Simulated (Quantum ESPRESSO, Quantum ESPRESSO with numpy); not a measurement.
Computed results, one entry a study.

```xyz
5
Lattice="5.311 0.000 0.000 0.000 5.311 0.000 0.000 0.000 5.311" Properties=species:S:1:pos:R:3 pbc="T T T" subject="NaMgBr3 (invented, perovskite type): band edges, effective masses and transport" method="DFT PBE, scalar-relativistic, plane waves, GBRV ultrasoft pseudopotentials" program="Quantum ESPRESSO 7.5 and Quantum ESPRESSO with numpy post-processing" settings_of_one_run="cutoff 45 Ry, 4×4×4 k-mesh, fixed occupations, SCF threshold 1.00e-11 Ry" cost="6 runs, 4.4 min in all on 4 MPI ranks of Arm Neoverse V1, shared host (the runs of this entry)" notes="The structure was built from a prototype and need not be the compound’s stable phase. The valence top is 3-fold degenerate, so holes have several branches whose masses depend on direction. Spin–orbit coupling, left out here, would split a branch off, which lowers the hole density of states and the p-type Seebeck coefficient. Semilocal functionals usually give gaps that are too small, and light masses that are too light along with them. Spin–orbit coupling is left out, which can shift and split bands of the heavier elements. The structure was built on a prototype and is not known to exist; its stability against other structures was not tested. A zone-centre mode is imaginary: this structure is unstable and would distort." gap="2.744 eV, indirect" valence_band_maximum="R" conduction_band_minimum="Γ" electron_masses_m="0.264, 0.264, 0.264" hole_masses_along_100_from_the_top_branch_down_m="45.3, 0.723, 0.723" hole_masses_along_111_from_the_top_branch_down_m="1.74, 0.903, 0.903" seebeck_coefficient_at_300_k_n_type_1e19_cm_minus3_x_y_z="-144, -144, -144 µV/K" seebeck_coefficient_at_300_k_p_type_1e19_cm_minus3_x_y_z="506, 506, 506 µV/K"
Na    0.000    0.000    0.000
Mg    2.656    2.656    2.656
Br    2.656    2.656    0.000
Br    2.656    0.000    2.656
Br    0.000    2.656    2.656
```

[Launcher and loader lines and one remark on files are left out of these logs.]

[Logs are printed without paths, hosts, clocks, repeated set-up lines and the standing remarks that a program may print on its own settings, such as how far it seeks lower states.]

[Hosts, paths, dates, database ids (printed as entryN), source tags and the programs' standing remarks are cut or masked in the printed files.]
